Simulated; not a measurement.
# The 1T-TiSe2 monolayer under a gate

Aim: charge, voltage and capacitance of the 1T-TiSe2 monolayer in a field-effect set-up.

Main program and level: unnamed code; plane-wave DFT, PBE-D3(BJ), built-in PAW.

**1. Set-up**

The cell holds 3 atoms: 2 Se and 1 Ti. Cell: a = 3.540 Å, b = 3.540 Å, c = 37.805 Å, α = 90.0°, β = 90.0°, γ = 120.0°. Vacuum lies along c.

**2. Relaxing the slab**

The starting cell is a guess, so the in-plane lattice and the atoms are relaxed first, with the slab cut off from its images along the normal.

input.yaml

```yaml
crystal:
  lattice:
    - [3.54, 0.0, 0.0]
    - [-1.77, 3.0657299294, 0.0]
    - [0.0, 0.0, 37.80493759]
  atoms:
    - { symbol: Se, position: [0.6666666667, 0.3333333333, 0.4549670254] }
    - { symbol: Ti, position: [0.0, 0.0, 0.5] }
    - { symbol: Se, position: [0.3333333333, 0.6666666667, 0.5450329746] }
  periodic: [true, true, false]
kpoints:
  mp_grid: { grid: [12, 12, 1] }
hamiltonian:
  xc: pbe
  dispersion: d3bj
scf:
  occupations: { method: fermi_dirac, width: 0.05 }
  convergence: { dr2_threshold: 1.0e-09 }
relax:
  f_tol: 0.004
  max_steps: 90
  cell: {}
output:
  write_potential: true
  write_density: true
  volumetric_format: npy
```

Launch:

```
dft run input.yaml --threads 4 --pin off --max-ram 6144MiB --backend cpu --events-out ev --progress --plain --runs-dir out
```

Numbers of over 12 decimals in the logs are rounded to 6 here.

What it wrote:

```text
Warning: relax.cell: scf.convergence.dr2_threshold = 1e-9 eV is looser than the 1.66952013859e-10 eV advised for a relaxation that steers and ends on the stress (1e-10 eV for each atom of the cell: 3, times the square of relax.cell.stress_2d_tol = 0.05 N/m over 13.4 Å (the atoms' height at the walk's start and 5 Å past either face), 3.730e-2 GPa, over a crystal's default 0.05). What an SCF threshold leaves in a stress goes as its square root, and in the free energy as the threshold itself, and one threshold admits the most on a small cell: [figures from the program's tests cut] Set scf.convergence.dr2_threshold to 1.66952013859e-10 eV or tighter. [rest of the remark cut]
Engine: dft, aarch64-unknown-linux-gnu
Pseudopotentials: kind: paw
Pseudopotential: Se, paw, valence charge 16, recommended cutoff 420 eV (normal), Se.paw
Pseudopotential: Ti, paw, valence charge 12, recommended cutoff 420 eV (normal), Ti.paw
Functional definition: PBE
  parameter kappa = 0.804
  parameter beta = 0.066725
  exchange = pbe_x(kappa = kappa, mu = beta*pi^2/3)
  correlation = pbe_c(beta = beta)
Crystal: 3 atoms, lattice volume = 410.285 Å³
Basis set: ecut = 420 eV, 7957 PW (Γ), exchange–correlation on 48×48×512 points (8 copies of the dense FFT grid, shifted against one another)
Bands: 27, of which v1, the nominal top of the filled ones, is band 22 counted from 1 (21 counted from 0)
Symmetry: 12 space group operations
Space group: P-3m1 (ITA 164), of the structure as read, at distance tolerance 7.4e-5 Å
k-points: 19 of 144
Non-local potential: Se, projectors of the file, l = 0: 2, l = 1: 2, l = 2: 3, l = 3: 1
Non-local potential: Ti, projectors of the file, l = 0: 3, l = 1: 2, l = 2: 3, l = 3: 1
PAW form: soft (Blöchl's): semilocal exchange-correlation on the pseudo side does not see the compensation charge
PAW one-centre angular grid: Se, 590 points (default); XC on 64 Gauss nodes
PAW one-centre angular grid: Ti, 590 points (default); XC on 64 Gauss nodes
Initial density: superposition of atomic densities (neutral atoms: chi_scale 0, normalization atom), corrected by the library's trained network
Initial wavefunctions: pseudopotential atomic-orbital guess
Functional: x = pbe(κ = 0.804, μ = 0.219515), c = pbe(β = 0.066725)
SCF iter   1: F=—  HF=-13441.835845 eV  |F-HF|=—  |Δ(HF+E_count)|=         —  Δρ=7.20e-4  dr2=2.49e-3  ethr=1.77e-3  ⟨swp⟩=10.6  Hψ=2825  notcnv=0
preconditioner: auto → LDOS  [insulator: Δε(μ)=0.126 eV  Ē_g=6.619 eV  σ=0.050 eV  W_gap=0.55  n_scr=22 (ndim 8)  ℏωp=7.3 eV  f_vac=0.808  D(μ)=0.80/eV (n_scr^D=6)  ε∞_Penn≈2.2  β→1.0]
SCF iter   2: F=—  HF=-13441.834564 eV  |F-HF|=—  |Δ(HF+E_count)|=   1.28e-3  Δρ=8.92e-4  dr2=9.10e-3  ethr=5.66e-6  ⟨swp⟩=3.9  Hψ=1415  notcnv=0
SCF iter   3: F=—  HF=-13441.833989 eV  |F-HF|=—  |Δ(HF+E_count)|=   5.75e-4  Δρ=5.65e-4  dr2=3.52e-3  ethr=5.66e-6  ⟨swp⟩=2.5  Hψ=773  notcnv=0
SCF iter   4: F=—  HF=-13441.833739 eV  |F-HF|=—  |Δ(HF+E_count)|=   2.50e-4  Δρ=1.61e-4  dr2=2.90e-4  ethr=5.66e-6  ⟨swp⟩=1.8  Hψ=574  notcnv=0
SCF iter   5: F=—  HF=-13441.833721 eV  |F-HF|=—  |Δ(HF+E_count)|=   1.80e-5  Δρ=2.88e-5  dr2=9.95e-6  ethr=6.58e-7  ⟨swp⟩=2.2  Hψ=670  notcnv=0
SCF iter   6: F=—  HF=-13441.833792 eV  |F-HF|=—  |Δ(HF+E_count)|=   7.16e-5  Δρ=5.49e-6  dr2=2.04e-7  ethr=2.26e-8  ⟨swp⟩=2.5  Hψ=754  notcnv=0
SCF iter   7: F=—  HF=-13441.833849 eV  |F-HF|=—  |Δ(HF+E_count)|=   5.67e-5  Δρ=1.36e-6  dr2=2.32e-8  ethr=4.65e-10  ⟨swp⟩=3.3  Hψ=1039  notcnv=0
SCF iter   8: F=-13441.833849 eV  HF=-13441.833849 eV  |F-HF|=4.73e-9  |Δ(HF+E_count)|=   2.46e-9  Δρ=3.81e-7  dr2=8.04e-10  ethr=2.27e-12  ⟨swp⟩=10.2  Hψ=4037  notcnv=0
SCF 1 converged in 8 iterations: F = -13441.833849 eV  dr2 = 8.04e-10
  greatest PAW one-centre occupation: 1.000 electrons in one spin orbital (limit 2), on the Se atom at site 2 (counted from 0), in its partial waves of l = 2
relax step   1: F+E_penalty+E_count = -13441.83384906 eV  Δ(F+E_penalty+E_count) = +0.000e0 eV  max|allowed force component| = 1.490e0 eV/Å  Δτ_max = 0.0000 Å  P = -4.163 N/m  Ω = 410.285 Å³  fix = [c, alpha, beta]  reactions: c -0.000 N/m  (8 SCF iters, accepted)
Crystal: 3 atoms, lattice volume = 406.130 Å³
Basis set: ecut = 420 eV, 7873 PW (Γ), exchange–correlation on 48×48×512 points (8 copies of the dense FFT grid, shifted against one another)
Initial density: handed on by an earlier stage of this run
Initial wavefunctions: those handed on with the density
iter 1 solved again at ethr=7.56e-4 eV; its pass at ethr=3.10e-3 eV (dr2=3.32e-1 eV) is discarded
SCF iter   1: F=—  HF=-13442.115481 eV  |F-HF|=—  |Δ(HF+E_count)|=         —  Δρ=5.59e-3  dr2=3.34e-1  ethr=7.56e-4  ⟨swp⟩=1.8  Hψ=3130  notcnv=0
preconditioner: auto → LDOS  [metal: Δε(μ)=0.064 eV  Ē_g=7.022 eV  σ=0.050 eV  W_gap=0.29  n_scr=22 (ndim 8)  ℏωp=7.4 eV  f_vac=0.820  D(μ)=0.96/eV (n_scr^D=6)  β→1.0]
SCF iter   2: F=—  HF=-13442.160211 eV  |F-HF|=—  |Δ(HF+E_count)|=   4.47e-2  Δρ=7.40e-3  dr2=6.87e-1  ethr=7.56e-4  ⟨swp⟩=3.6  Hψ=876  notcnv=0
SCF iter   3: F=—  HF=-13442.076948 eV  |F-HF|=—  |Δ(HF+E_count)|=   8.33e-2  Δρ=1.20e-3  dr2=1.18e-2  ethr=7.56e-4  ⟨swp⟩=2.7  Hψ=877  notcnv=0
SCF iter   4: F=—  HF=-13442.075534 eV  |F-HF|=—  |Δ(HF+E_count)|=   1.41e-3  Δρ=3.68e-4  dr2=8.20e-4  ethr=2.68e-5  ⟨swp⟩=2.4  Hψ=820  notcnv=0
SCF iter   5: F=—  HF=-13442.075275 eV  |F-HF|=—  |Δ(HF+E_count)|=   2.58e-4  Δρ=6.69e-5  dr2=1.26e-5  ethr=1.86e-6  ⟨swp⟩=3.4  Hψ=971  notcnv=0
SCF iter   6: F=—  HF=-13442.075322 eV  |F-HF|=—  |Δ(HF+E_count)|=   4.66e-5  Δρ=1.69e-5  dr2=7.94e-7  ethr=2.86e-8  ⟨swp⟩=3.4  Hψ=1160  notcnv=0
SCF iter   7: F=—  HF=-13442.075388 eV  |F-HF|=—  |Δ(HF+E_count)|=   6.62e-5  Δρ=6.04e-6  dr2=1.90e-7  ethr=1.80e-9  ⟨swp⟩=3.0  Hψ=1076  notcnv=0
SCF iter   8: F=—  HF=-13442.075389 eV  |F-HF|=—  |Δ(HF+E_count)|=   2.82e-7  Δρ=1.32e-6  dr2=4.86e-9  ethr=4.32e-10  ⟨swp⟩=3.8  Hψ=1133  notcnv=0
SCF iter   9: F=-13442.075389 eV  HF=-13442.075389 eV  |F-HF|=6.98e-9  |Δ(HF+E_count)|=   4.69e-8  Δρ=2.64e-7  dr2=2.99e-10  ethr=2.27e-12  ⟨swp⟩=11.3  Hψ=3523  notcnv=0
SCF 2 converged in 9 iterations: F = -13442.075389 eV  dr2 = 2.99e-10
relax step   2: F+E_penalty+E_count = -13442.07538859 eV  Δ(F+E_penalty+E_count) = -2.415e-1 eV  max|allowed force component| = 4.294e-1 eV/Å  Δτ_max = 0.1950 Å  P = +0.231 N/m  Ω = 406.130 Å³  energy of the carried Pulay correction = +4.434e-5 eV  fix = [c, alpha, beta]  reactions: c +0.000 N/m  (9 SCF iters, accepted)
Crystal: 3 atoms, lattice volume = 402.160 Å³
Basis set: ecut = 420 eV, 7825 PW (Γ), exchange–correlation on 48×48×512 points (8 copies of the dense FFT grid, shifted against one another)
iter 1 solved again at ethr=2.39e-5 eV; its pass at ethr=3.10e-3 eV (dr2=1.05e-2 eV) is discarded
SCF iter   1: F=—  HF=-13442.097513 eV  |F-HF|=—  |Δ(HF+E_count)|=         —  Δρ=1.15e-3  dr2=9.25e-3  ethr=2.39e-5  ⟨swp⟩=2.6  Hψ=2949  notcnv=0
preconditioner: auto → LDOS  [metal: Δε(μ)=0.033 eV  Ē_g=7.105 eV  σ=0.050 eV  W_gap=0.16  n_scr=22 (ndim 8)  ℏωp=7.4 eV  f_vac=0.815  D(μ)=1.14/eV (n_scr^D=8)  β→1.0]
SCF iter   2: F=—  HF=-13442.097615 eV  |F-HF|=—  |Δ(HF+E_count)|=   1.02e-4  Δρ=1.02e-3  dr2=1.23e-2  ethr=2.10e-5  ⟨swp⟩=2.5  Hψ=770  notcnv=0
SCF iter   3: F=—  HF=-13442.096474 eV  |F-HF|=—  |Δ(HF+E_count)|=   1.14e-3  Δρ=2.04e-4  dr2=5.37e-4  ethr=2.10e-5  ⟨swp⟩=2.9  Hψ=859  notcnv=0
SCF iter   4: F=—  HF=-13442.096415 eV  |F-HF|=—  |Δ(HF+E_count)|=   5.90e-5  Δρ=5.43e-5  dr2=1.75e-5  ethr=1.22e-6  ⟨swp⟩=3.0  Hψ=784  notcnv=0
SCF iter   5: F=—  HF=-13442.096474 eV  |F-HF|=—  |Δ(HF+E_count)|=   5.89e-5  Δρ=1.35e-5  dr2=7.03e-7  ethr=3.97e-8  ⟨swp⟩=3.7  Hψ=1084  notcnv=0
SCF iter   6: F=—  HF=-13442.096535 eV  |F-HF|=—  |Δ(HF+E_count)|=   6.11e-5  Δρ=4.69e-6  dr2=6.09e-8  ethr=1.60e-9  ⟨swp⟩=3.5  Hψ=1083  notcnv=0
SCF iter   7: F=—  HF=-13442.096536 eV  |F-HF|=—  |Δ(HF+E_count)|=   5.76e-7  Δρ=1.23e-6  dr2=4.38e-9  ethr=1.39e-10  ⟨swp⟩=2.9  Hψ=1029  notcnv=0
SCF iter   8: F=-13442.096536 eV  HF=-13442.096536 eV  |F-HF|=3.59e-9  |Δ(HF+E_count)|=   8.83e-8  Δρ=2.57e-7  dr2=1.52e-10  ethr=2.27e-12  ⟨swp⟩=11.9  Hψ=3597  notcnv=0
SCF 3 converged in 8 iterations: F = -13442.096536 eV  dr2 = 1.52e-10
relax step   3: F+E_penalty+E_count = -13442.09653573 eV  Δ(F+E_penalty+E_count) = -2.115e-2 eV  max|allowed force component| = 3.690e-2 eV/Å  Δτ_max = 0.0516 Å  P = -0.565 N/m  Ω = 402.160 Å³  energy of the carried Pulay correction = +8.713e-5 eV  fix = [c, alpha, beta]  reactions: c -0.000 N/m  (8 SCF iters, accepted)
[...]
relax step   4: F+E_penalty+E_count = -13442.09858374 eV  Δ(F+E_penalty+E_count) = -2.048e-3 eV  max|allowed force component| = 1.447e-2 eV/Å  Δτ_max = 0.0049 Å  P = -0.204 N/m  Ω = 398.612 Å³  energy of the carried Pulay correction = +1.257e-4 eV  fix = [c, alpha, beta]  reactions: c -0.000 N/m  (8 SCF iters, accepted)
[...]
relax step   5: F+E_penalty+E_count = -13442.09888861 eV  Δ(F+E_penalty+E_count) = -3.049e-4 eV  max|allowed force component| = 1.700e-4 eV/Å  Δτ_max = 0.0025 Å  P = +0.005 N/m  Ω = 396.677 Å³  energy of the carried Pulay correction = +1.469e-4 eV  fix = [c, alpha, beta]  reactions: c +0.000 N/m  (8 SCF iters, accepted)
Initial wavefunctions: pseudopotential atomic-orbital guess (no wavefunctions were taken with the density)
iter 1 solved again at ethr=2.10e-6 eV; its pass at ethr=3.10e-3 eV (dr2=9.23e-4 eV) is discarded
SCF iter   1: F=—  HF=-13442.098588 eV  |F-HF|=—  |Δ(HF+E_count)|=         —  Δρ=1.14e-5  dr2=1.24e-7  ethr=2.10e-6  ⟨swp⟩=4.8  Hψ=4499  notcnv=0
eigensolver tolerance schedule: the retry pair's looser diagonalisation over-reported the residual by 7445.35 of it (diagonalisation noise at an unbounded share of the residual, at the tolerance the schedule requests for it); recorded, not acted on — ethr = c·dr2/N_el stays at c = 1.0e-1
preconditioner: auto → LDOS  [metal: Δε(μ)=0.056 eV  Ē_g=7.133 eV  σ=0.050 eV  W_gap=0.27  n_scr=22 (ndim 8)  ℏωp=7.5 eV  f_vac=0.815  D(μ)=1.08/eV (n_scr^D=8)  β→1.0]
SCF iter   2: F=—  HF=-13442.098702 eV  |F-HF|=—  |Δ(HF+E_count)|=   1.14e-4  Δρ=7.05e-6  dr2=2.22e-7  ethr=2.82e-10  ⟨swp⟩=5.1  Hψ=1591  notcnv=0
SCF iter   3: F=—  HF=-13442.098702 eV  |F-HF|=—  |Δ(HF+E_count)|=   7.22e-8  Δρ=1.47e-6  dr2=1.01e-8  ethr=2.82e-10  ⟨swp⟩=2.4  Hψ=961  notcnv=0
SCF iter   4: F=—  HF=-13442.098702 eV  |F-HF|=—  |Δ(HF+E_count)|=   7.74e-9  Δρ=6.04e-7  dr2=4.22e-9  ethr=2.30e-11  ⟨swp⟩=3.4  Hψ=888  notcnv=0
SCF iter   5: F=-13442.098702 eV  HF=-13442.098702 eV  |F-HF|=2.05e-9  |Δ(HF+E_count)|=   6.50e-9  Δρ=1.22e-7  dr2=2.23e-11  ethr=2.27e-12  ⟨swp⟩=12.7  Hψ=4018  notcnv=0
SCF 6 converged in 5 iterations: F = -13442.098702 eV  dr2 = 2.23e-11
relax step   6: F+E_penalty+E_count = -13442.09870155 eV  Δ(F+E_penalty+E_count) = +1.871e-4 eV  max|allowed force component| = 1.143e-4 eV/Å  Δτ_max = 0.0000 Å  P = +0.008 N/m  Ω = 396.677 Å³  fix = [c, alpha, beta]  reactions: c +0.000 N/m  stress off target by 7.80e-3 N/m on what of the cell is left free  SCF on the basis re-selected at this cell (its energy is not comparable with the rows above)  (5 SCF iters)
basis re-selected at this cell: Δ(F+E_penalty+E_count) = +1.871e-4 eV, ΔP = +0.003 N/m vs the last step (what re-selecting the basis moved, of the pressure what is left beyond the Pulay correction that the steps carried, after the strain that the cell walked since its last selection, with what the two solves' SCF thresholds leave and, on support functions, any second-order correction that the steps lacked; it is no m [...]
SCF converged after 5 iterations
Free energy (F): -13442.098702 eV
Harris-Foulkes:  -13442.098702 eV  (|F-HF|=2.05e-9)
Internal energy: -13442.090491 eV  (E = F + TS)
E sigma→0 (E₀):  -13442.094596 eV
Entropy (-TS):   -0.008211 eV (-2.737 meV/atom)
Fermi energy:    -5.291214 eV
--- Per-component energies (eV) ---
  E_band       = -1576.431245
  E_kinetic    = 509.665759
  E_local      = -136122.225450  (includes V_loc(G=0)·N_el)
  E_nonlocal   = -1185.176187
  E_hartree    = 67635.867004
  E_xc         = -306.956113
  E_vxc        = -319.661361  (∫ρ·V_xc dr)
  E_paw        = -4868.896546  (= ΣΔE_a)
  E_vpaw       = 269.232629  (= ΣTr[D̂ρ^β])
  E_aug_tail   = -0.001080  (compensation charges beyond the density's cutoff)
  E_ewald      = 60896.552555
  E_disp       = -0.920433  (pairwise vdW)
  E_smearing   = -0.008211  (= −TS)
  E_closure    = -0.000000  (closes the sum)
  Σ components = -13442.098702   (vs F -13442.098702, Δ=0.00e0)
--- Forces (eV/Å), atoms counted from 1 ---
  atom   1  Se    -0.00000000     0.00000000     0.00011428
  atom   2  Ti    -0.00000000     0.00000000     0.00000000
  atom   3  Se     0.00000000    -0.00000000    -0.00011428
  max |Σ_I F_I| component: 1.16e-18 eV/Å
--- 2D stress c σ (N/m, compression-positive) ---
        0.007801      -0.000000       0.000000
       -0.000000       0.007801       0.000000
        0.000000       0.000000       0.000000
  P = ½ c Tr σ = 0.0078 N/m
--- Band table (eV; the first three rows and the last of 19) ---
  k-point 0: bands = [... 18 lower, -7.3534, -6.8239, -4.7457, -4.7457, -4.6583, -4.6583, -4.4919, -1.6819, ... 1 higher]
  k-point 1: bands = [... 18 lower, -7.3341, -6.5321, -5.5870, -5.2466, -4.6446, -4.2010, -4.1367, -2.0806, ... 1 higher]
  k-point 2: bands = [... 18 lower, -7.2980, -6.8269, -6.2877, -5.7290, -4.7694, -3.8709, -3.8564, -2.6116, ... 1 higher]
  k-point 18: bands = [... 18 lower, -9.2802, -8.0343, -7.5934, -7.5934, -3.9894, -3.7667, -3.7667, -2.2670, ... 1 higher]
  the weakly bound empty levels are not read free of the cell's end (no_gap_told)
--- Relaxed structure (5 steps of the walk, 5 accepted, 1 SCFs on fresh bases) ---
  F+E_penalty+E_count = -13442.09870155 eV   max|allowed force component| = 1.143e-4 eV/Å   (the final SCF, on the basis selected at the relaxed cell)
  cell:  # Å, volume = 396.6769 Å³
    - [3.480798, 0, 0]
    - [-1.740399, 3.014460, 0]
    - [0, 0, 37.80493759]
  atoms:
    - { symbol: Se, position: [0.666667, 0.333333, 0.458565] }
    - { symbol: Ti, position: [0, 0, 0.500000] }
    - { symbol: Se, position: [0.333333, 0.666667, 0.541435] }
```

Wall time 16 s (4 threads of Arm Neoverse V2, shared host); peak memory 0.84 GiB; 59 s of CPU time.

Step by step:

```tsv
step	energy less that of the first step (eV)	largest force component (eV/Å)	volume (Å³)
1	0.0000	1.4901	410.29
2	-0.2415	0.4294	406.13
3	-0.2627	0.0369	402.16
4	-0.2647	0.0145	398.61
5	-0.2650	0.0002	396.68
6*	-0.2649	0.0001	396.68
```

Relaxation steps marked * repeat the geometry before them on a plane-wave basis chosen anew for their cell, so energy and pressure can jump there.

The run keeps the 12 symmetry operations that it works with, so distortions that break them were not tested.

```tsv
cell as run	before	after	change
a (Å)	3.540	3.481	-1.7 %
b (Å)	3.540	3.481	-1.7 %
```

The atoms that moved most (Å, along periodic axes as changes of fractional coordinates times the final cell, across vacuum about the mean position):

```tsv
atom	dx	dy	dz	length
Se3	0.000	0.000	-0.136	0.136
Se1	0.000	0.000	0.136	0.136
```

The relaxed structure:

```xyz
3
Lattice="3.4808 0.0000 0.0000 -1.7404 3.0145 0.0000 0.0000 0.0000 37.8049" Properties=species:S:1:pos:R:3
Se    1.7404    1.0048   17.3360
Ti    0.0000    0.0000   18.9025
Se    0.0000    2.0096   20.4689
```

This step gave:

- energy at zero smearing: -13442.0946 eV

The lattice constant a goes from 3.540 to 3.481 Å.

[end of part 1 of 3]

[Logs are printed without paths, hosts, clocks, repeated set-up lines and the standing remarks that a program may print on its own settings, such as how far it seeks lower states.]

[Hosts, paths, dates, database ids (printed as entryN), source tags and the programs' standing remarks are cut or masked in the printed files.]

[Maps of the electrostatic potential energy from the program leave out the sawtooth potential of an applied field or a dipole correction, so their vacuum need not be flat; planar profiles and work functions include it.]
